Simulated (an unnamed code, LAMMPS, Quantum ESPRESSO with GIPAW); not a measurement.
# 29Si and 27Al NMR of a model of lanthanum aluminosilicate glass, part 2 of 3

LAMMPS, the unnamed code and Quantum ESPRESSO with GIPAW; PBE.

So far. Step 1 (Melt and quench): After the quench: divalent ions replaced, three for two, by La3.

## 3. Electric field gradients

Nuclei with spin above ½ feel the field gradient, which sets the width and offset of their lines. It is a ground-state property, so one SCF run gives it.

This step: DFT, PBE, plane waves, PAW, scalar-relativistic, field gradients; PAW set soft_1, on the relaxed atoms.

The input, input.yaml:

```yaml
crystal:
  lattice:
    - [7.27542206, 0.55407739, -0.05477855]
    - [0.55407739, 8.44803126, 0.82435247]
    - [-0.05477855, 0.82435247, 7.9636841]
  atoms:
    - { symbol: Si, position: [0.64895619, 0.32114129, 0.75186245] }
    - { symbol: Si, position: [0.25146946, 0.75868243, 0.29677228] }
[... 24 atom lines left out ...]
    - { symbol: O, position: [0.32306814, 0.39587171, 0.45996676] }
    - { symbol: O, position: [0.83171524, 0.18669722, 0.26457361] }
    - { symbol: O, position: [0.58211258, 0.18641219, 0.64852385] }
    - { symbol: O, position: [0.22003797, 1.05832484, 0.62310271] }
    - { symbol: O, position: [0.46121764, 0.01579677, 1.03460794] }
    - { symbol: O, position: [0.75309467, 0.79933413, 0.56464406] }
  symmetry: { detect: false }
kpoints:
  mp_grid: { grid: [2, 2, 2] }
scf:
  occupations: { method: fixed }
hamiltonian:
  xc: pbe
  pseudopotentials: { kind: paw, frozen_core: stored, paw: { folder: soft_1 } }
output:
  forces: true
  stress: true
  efg:
    quadrupole_moments_barn: { La: 0.206, Al: 0.1466, Ca: -0.0408, O: -0.02558 }
  write_density: true
  write_potential: true
  elf: true
  volumetric_format: npy
```

Run with:

```console
dft run input.yaml --threads 8 --pin off --max-ram 16384MiB --backend cpu --events-out ev --progress --plain --runs-dir out
```

Output:

```text
[... set-up, SCF cycles and energies left out ...]
--- PAW observables at the nuclei: V_zz in 10²¹ V/m², potentials from the cell's mean, atoms counted from 1 ---
  atom   1  Si V_zz =    +1.482842   η = 0.8190   by run symmetry: not_imposed
            electrostatic potential = -1357.822773 V   contact ρ = none
  atom   2  Si V_zz =    +1.848631   η = 0.5394   by run symmetry: not_imposed
            electrostatic potential = -1357.585172 V   contact ρ = none
  atom   3  Si V_zz =    -3.364492   η = 0.4061   by run symmetry: not_imposed
            electrostatic potential = -1357.985503 V   contact ρ = none
  atom   4  Si V_zz =    +3.389324   η = 0.3424   by run symmetry: not_imposed
            electrostatic potential = -1357.789469 V   contact ρ = none
  atom   5  Si V_zz =    +1.461967   η = 0.7925   by run symmetry: not_imposed
            electrostatic potential = -1357.757857 V   contact ρ = none
  atom   6  La V_zz =   +13.319477   η = 0.8405   by run symmetry: not_imposed   C_q = +66.3451 MHz
            electrostatic potential = -9872.121574 V   contact ρ = none
  atom   7  La V_zz =   +17.993289   η = 0.4478   by run symmetry: not_imposed   C_q = +89.6256 MHz
            electrostatic potential = -9871.886944 V   contact ρ = none
  atom   8  La V_zz =   +19.803286   η = 0.6340   by run symmetry: not_imposed   C_q = +98.6413 MHz
            electrostatic potential = -9872.510382 V   contact ρ = none
  atom   9  La V_zz =   +21.519681   η = 0.6010   by run symmetry: not_imposed   C_q = +107.1908 MHz
            electrostatic potential = -9871.998564 V   contact ρ = none
  atom  10  Al V_zz =    +3.195408   η = 0.4042   by run symmetry: not_imposed   C_q = +11.3270 MHz
            electrostatic potential = -1228.972956 V   contact ρ = none
  atom  11  Al V_zz =    -2.664808   η = 0.9177   by run symmetry: not_imposed   C_q = -9.4461 MHz
            electrostatic potential = -1229.285275 V   contact ρ = none
  atom  12  Ca V_zz =    -2.403180   η = 0.3855   by run symmetry: not_imposed   C_q = +2.3708 MHz
            electrostatic potential = -2215.478932 V   contact ρ = none
  atom  13  O  V_zz =    +3.866802   η = 0.2184   by run symmetry: not_imposed   C_q = -2.3917 MHz
            electrostatic potential = -622.671165 V   contact ρ = none
  atom  14  O  V_zz =    +5.214490   η = 0.2577   by run symmetry: not_imposed   C_q = -3.2253 MHz
            electrostatic potential = -623.065141 V   contact ρ = none
  atom  15  O  V_zz =    +5.175112   η = 0.6389   by run symmetry: not_imposed   C_q = -3.2009 MHz
            electrostatic potential = -621.922481 V   contact ρ = none
  atom  16  O  V_zz =    +5.210733   η = 0.3305   by run symmetry: not_imposed   C_q = -3.2230 MHz
            electrostatic potential = -622.570163 V   contact ρ = none
  atom  17  O  V_zz =   +10.885805   η = 0.0311   by run symmetry: not_imposed   C_q = -6.7331 MHz
            electrostatic potential = -621.544073 V   contact ρ = none
  atom  18  O  V_zz =    +4.915172   η = 0.9019   by run symmetry: not_imposed   C_q = -3.0401 MHz
            electrostatic potential = -623.077470 V   contact ρ = none
  atom  19  O  V_zz =    +7.110726   η = 0.4498   by run symmetry: not_imposed   C_q = -4.3981 MHz
            electrostatic potential = -621.910405 V   contact ρ = none
  atom  20  O  V_zz =    +4.776439   η = 0.3844   by run symmetry: not_imposed   C_q = -2.9543 MHz
            electrostatic potential = -622.227637 V   contact ρ = none
  atom  21  O  V_zz =    -3.523758   η = 0.7865   by run symmetry: not_imposed   C_q = +2.1795 MHz
            electrostatic potential = -622.742566 V   contact ρ = none
  atom  22  O  V_zz =    +4.837711   η = 0.3301   by run symmetry: not_imposed   C_q = -2.9922 MHz
            electrostatic potential = -622.500622 V   contact ρ = none
  atom  23  O  V_zz =    +7.793381   η = 0.5947   by run symmetry: not_imposed   C_q = -4.8204 MHz
            electrostatic potential = -621.951515 V   contact ρ = none
  atom  24  O  V_zz =    +7.956747   η = 0.7098   by run symmetry: not_imposed   C_q = -4.9214 MHz
            electrostatic potential = -621.611664 V   contact ρ = none
  atom  25  O  V_zz =    +9.620477   η = 0.2213   by run symmetry: not_imposed   C_q = -5.9505 MHz
            electrostatic potential = -621.633194 V   contact ρ = none
  atom  26  O  V_zz =    +1.477827   η = 0.9615   by run symmetry: not_imposed   C_q = -0.9141 MHz
            electrostatic potential = -622.801593 V   contact ρ = none
  atom  27  O  V_zz =    -5.555682   η = 0.7368   by run symmetry: not_imposed   C_q = +3.4363 MHz
            electrostatic potential = -622.325010 V   contact ρ = none
  atom  28  O  V_zz =    +3.629863   η = 0.3899   by run symmetry: not_imposed   C_q = -2.2451 MHz
            electrostatic potential = -622.241821 V   contact ρ = none
  atom  29  O  V_zz =    +6.106840   η = 0.4124   by run symmetry: not_imposed   C_q = -3.7772 MHz
            electrostatic potential = -621.975700 V   contact ρ = none
  atom  30  O  V_zz =    +2.901613   η = 0.1966   by run symmetry: not_imposed   C_q = -1.7947 MHz
            electrostatic potential = -623.110581 V   contact ρ = none
  atom  31  O  V_zz =    +3.520929   η = 0.3593   by run symmetry: not_imposed   C_q = -2.1778 MHz
            electrostatic potential = -623.174333 V   contact ρ = none
  atom  32  O  V_zz =    +5.858066   η = 0.6340   by run symmetry: not_imposed   C_q = -3.6233 MHz
            electrostatic potential = -622.890573 V   contact ρ = none
--- Band table (eV; the first three rows and the last of 8) ---
[...]
```

Elapsed: 22 s, on 8 threads of Arm Neoverse N1, shared host; peak memory 2.5 GiB.

The largest coupling is 107.2 MHz, on La9 (La[7]).

## 4. Ground state in pw.x

gipaw.x reads the ground state of pw.x, so the SCF is repeated there with files that carry the core reconstruction and a tight threshold. One k-point at (¼, ¼, ¼) stands for the zone, which converges faster than Γ at the same cost.

A patched development version of Quantum ESPRESSO. The PAW files were made with ld1.x from the pslibrary 1.0.0 recipes, with GIPAW reconstruction switched on.

The input, scf.in:

```
&control
  calculation = 'scf'
  prefix = 'x'
  outdir = './tmp/'
  pseudo_dir = './'
/
&system
  ibrav = 0
  nat = 32
  ntyp = 5
  ecutwfc = 75
  ecutrho = 540
  nbnd = 108
  nosym = .true.
/
&electrons
  conv_thr = 1.0d-09
  mixing_beta = 0.7
  electron_maxstep = 100
/
ATOMIC_SPECIES
  Si 28.085 Si.pbe-n-kjpaw_psl.1.0.0-gipaw.UPF
  La 138.905 La.pbe-spfn-kjpaw_psl.1.0.0-gipaw.UPF
  Al 26.982 Al.pbe-n-kjpaw_psl.1.0.0-gipaw.UPF
  Ca 40.078 Ca.pbe-spn-kjpaw_psl.1.0.0-gipaw.UPF
  O 15.999 O.pbe-n-kjpaw_psl.1.0.0-gipaw.UPF
CELL_PARAMETERS angstrom
  7.27542206 0.55407739 -0.05477855
  0.55407739 8.44803126 0.82435247
  -0.05477855 0.82435247 7.96368410
ATOMIC_POSITIONS crystal
  Si 0.64895619 0.32114129 0.75186245
  Si 0.25146946 0.75868243 0.29677228
  Si 0.11863127 0.48198060 0.50361512
  Si 0.57397598 0.70159580 0.59788369
  Si 0.95549055 0.33626620 0.23306124
  La 0.90696374 0.04890359 0.59075334
  La 0.77023171 0.03155667 1.05454147
  La 0.88828624 0.62118140 0.84585937
  La 0.50488391 0.42306296 0.17926807
  Al 0.30764945 0.09883934 0.17438641
  Al 0.38030843 0.17819540 0.52641143
  Ca 0.29673430 0.88103279 0.88465591
  O 0.85639585 0.22083113 0.81341704
  O 0.09734223 0.49365943 0.69887691
  O 0.15748984 0.94811378 0.22823237
  O 0.54867654 0.33345319 0.93062474
  O 0.42028489 0.74717557 0.43922263
  O 0.51396278 0.71580941 0.78959478
  O 0.15060794 0.29137163 0.13978187
  O 0.82084323 0.49509205 0.12654675
  O 0.45800289 0.14176034 0.32665925
  O 0.32893542 0.67650002 0.13914939
  O 0.08265056 0.66575732 0.38278615
  O 0.98007860 0.36678442 0.43128381
  O 0.65818188 0.49975115 0.62562337
  O 0.95334889 0.87270024 0.87162922
  O 0.32306814 0.39587171 0.45996676
  O 0.83171524 0.18669722 0.26457361
  O 0.58211258 0.18641219 0.64852385
  O 0.22003797 1.05832484 0.62310271
  O 0.46121764 0.01579677 1.03460794
  O 0.75309467 0.79933413 0.56464406
K_POINTS crystal
  1
  0.25 0.25 0.25 1
```

Run with:

```console
mpirun -np 8 pw.x -in scf.in > scf.out
```

Output:

```text
bravais-lattice index     =            0
     lattice parameter (alat)  =      13.7888  a.u.
     unit-cell volume          =    3252.7481 (a.u.)^3
     number of atoms/cell      =           32
     number of atomic types    =            5
     number of electrons       =       200.00
     number of Kohn-Sham states=          108
     kinetic-energy cutoff     =      75.0000  Ry
     charge density cutoff     =     540.0000  Ry
     scf convergence threshold =      1.0E-09
     mixing beta               =       0.7000
     number of iterations used =            8  plain     mixing
     Exchange-correlation= SLA-PW-PBX-PBC
                           (   1   4   3   4   0   0   0)
[...]
Si                4.00    28.08500     Si( 1.00)
     La               11.00   138.90500     La( 1.00)
     Al                3.00    26.98200     Al( 1.00)
     Ca               10.00    40.07800     Ca( 1.00)
     O                 6.00    15.99900     O ( 1.00)

     No symmetry found
[...]
number of k points=     1
[...]
Dense  grid:   689147 G-vectors     FFT dimensions: ( 108, 120, 120)

     Smooth grid:   285457 G-vectors     FFT dimensions: (  80,  90,  90)

     Check: negative core charge=   -0.000001

     Initial potential from superposition of free atoms

     starting charge     199.8687, renormalised to     200.0000
     Starting wfcs are  196 randomized atomic wfcs

     Self-consistent Calculation

     iteration #  1     ecut=    75.00 Ry     beta= 0.70
     Davidson diagonalization with overlap
     ethr =  1.00E-02,  avg # of iterations =  2.0

     total energy              =   -3110.22022560 Ry
     estimated scf accuracy    <      10.90817874 Ry

     iteration #  2     ecut=    75.00 Ry     beta= 0.70
     Davidson diagonalization with overlap
     ethr =  5.45E-03,  avg # of iterations =  5.0

     total energy              =   -3107.96265267 Ry
     estimated scf accuracy    <      27.20354046 Ry

     iteration #  3     ecut=    75.00 Ry     beta= 0.70
     Davidson diagonalization with overlap
     ethr =  5.45E-03,  avg # of iterations =  3.0

     total energy              =   -3115.37166424 Ry
     estimated scf accuracy    <       3.53348528 Ry

     iteration #  4     ecut=    75.00 Ry     beta= 0.70
     Davidson diagonalization with overlap
     ethr =  1.77E-03,  avg # of iterations =  5.0

     total energy              =   -3116.19124330 Ry
     estimated scf accuracy    <       0.83501631 Ry

     iteration #  5     ecut=    75.00 Ry     beta= 0.70
     Davidson diagonalization with overlap
     ethr =  4.18E-04,  avg # of iterations =  3.0

     total energy              =   -3116.26382281 Ry
     estimated scf accuracy    <       0.32502499 Ry

     iteration #  6     ecut=    75.00 Ry     beta= 0.70
     Davidson diagonalization with overlap
     ethr =  1.63E-04,  avg # of iterations =  8.0

     total energy              =   -3116.43799609 Ry
     estimated scf accuracy    <       0.07164844 Ry

[...]
c_bands:  3 eigenvalues not converged
[...]
total energy              =   -3116.49829249 Ry
[...]
iteration # 28     ecut=    75.00 Ry     beta= 0.70
     Davidson diagonalization with overlap
     ethr =  1.14E-11,  avg # of iterations =  7.0

     total energy              =   -3116.49829251 Ry
     estimated scf accuracy    <       0.00000001 Ry

     iteration # 29     ecut=    75.00 Ry     beta= 0.70
     Davidson diagonalization with overlap
     ethr =  5.70E-12,  avg # of iterations =  2.0

     total energy              =   -3116.49829250 Ry
     estimated scf accuracy    <          6.8E-09 Ry

     iteration # 30     ecut=    75.00 Ry     beta= 0.70
     Davidson diagonalization with overlap
     ethr =  3.42E-12,  avg # of iterations =  7.0

     The highest empty levels of an scf can be off by 1 eV or more

     End of self-consistent calculation
     [one-electron energies left out]

     highest occupied, lowest unoccupied level (ev):     5.2480    9.5366

!    total energy              =   -3116.49829251 Ry
     total all-electron energy =    -76194.533421 Ry
     estimated scf accuracy    <          8.6E-10 Ry

     The total energy is the sum of the following terms:
     one-electron contribution =    -384.97649936 Ry
     hartree contribution      =     311.17280791 Ry
     xc contribution           =    -492.15902967 Ry
     ewald contribution        =    -717.10767100 Ry
     one-center paw contrib.   =   -1833.42790040 Ry

     convergence has been achieved in  30 iterations
[...]
JOB DONE.
```

[end of part 2 of 3]

[Banner, clock, file and message-heading lines were taken out of the pw.x and gipaw.x logs.]

[Logs are printed without paths, hosts, clocks, repeated set-up lines and the standing remarks that a program may print on its own settings, such as how far it seeks lower states.]

[Hosts, paths, dates, database ids (printed as entryN), source tags and the programs' standing remarks are cut or masked in the printed files.]

[Where a shifted k mesh is named, it is that of the shielding runs; field gradients and relaxations by the unnamed code can have run on the unshifted mesh.]

[This study's Quantum ESPRESSO runs used a patched development version (8.0dev).]
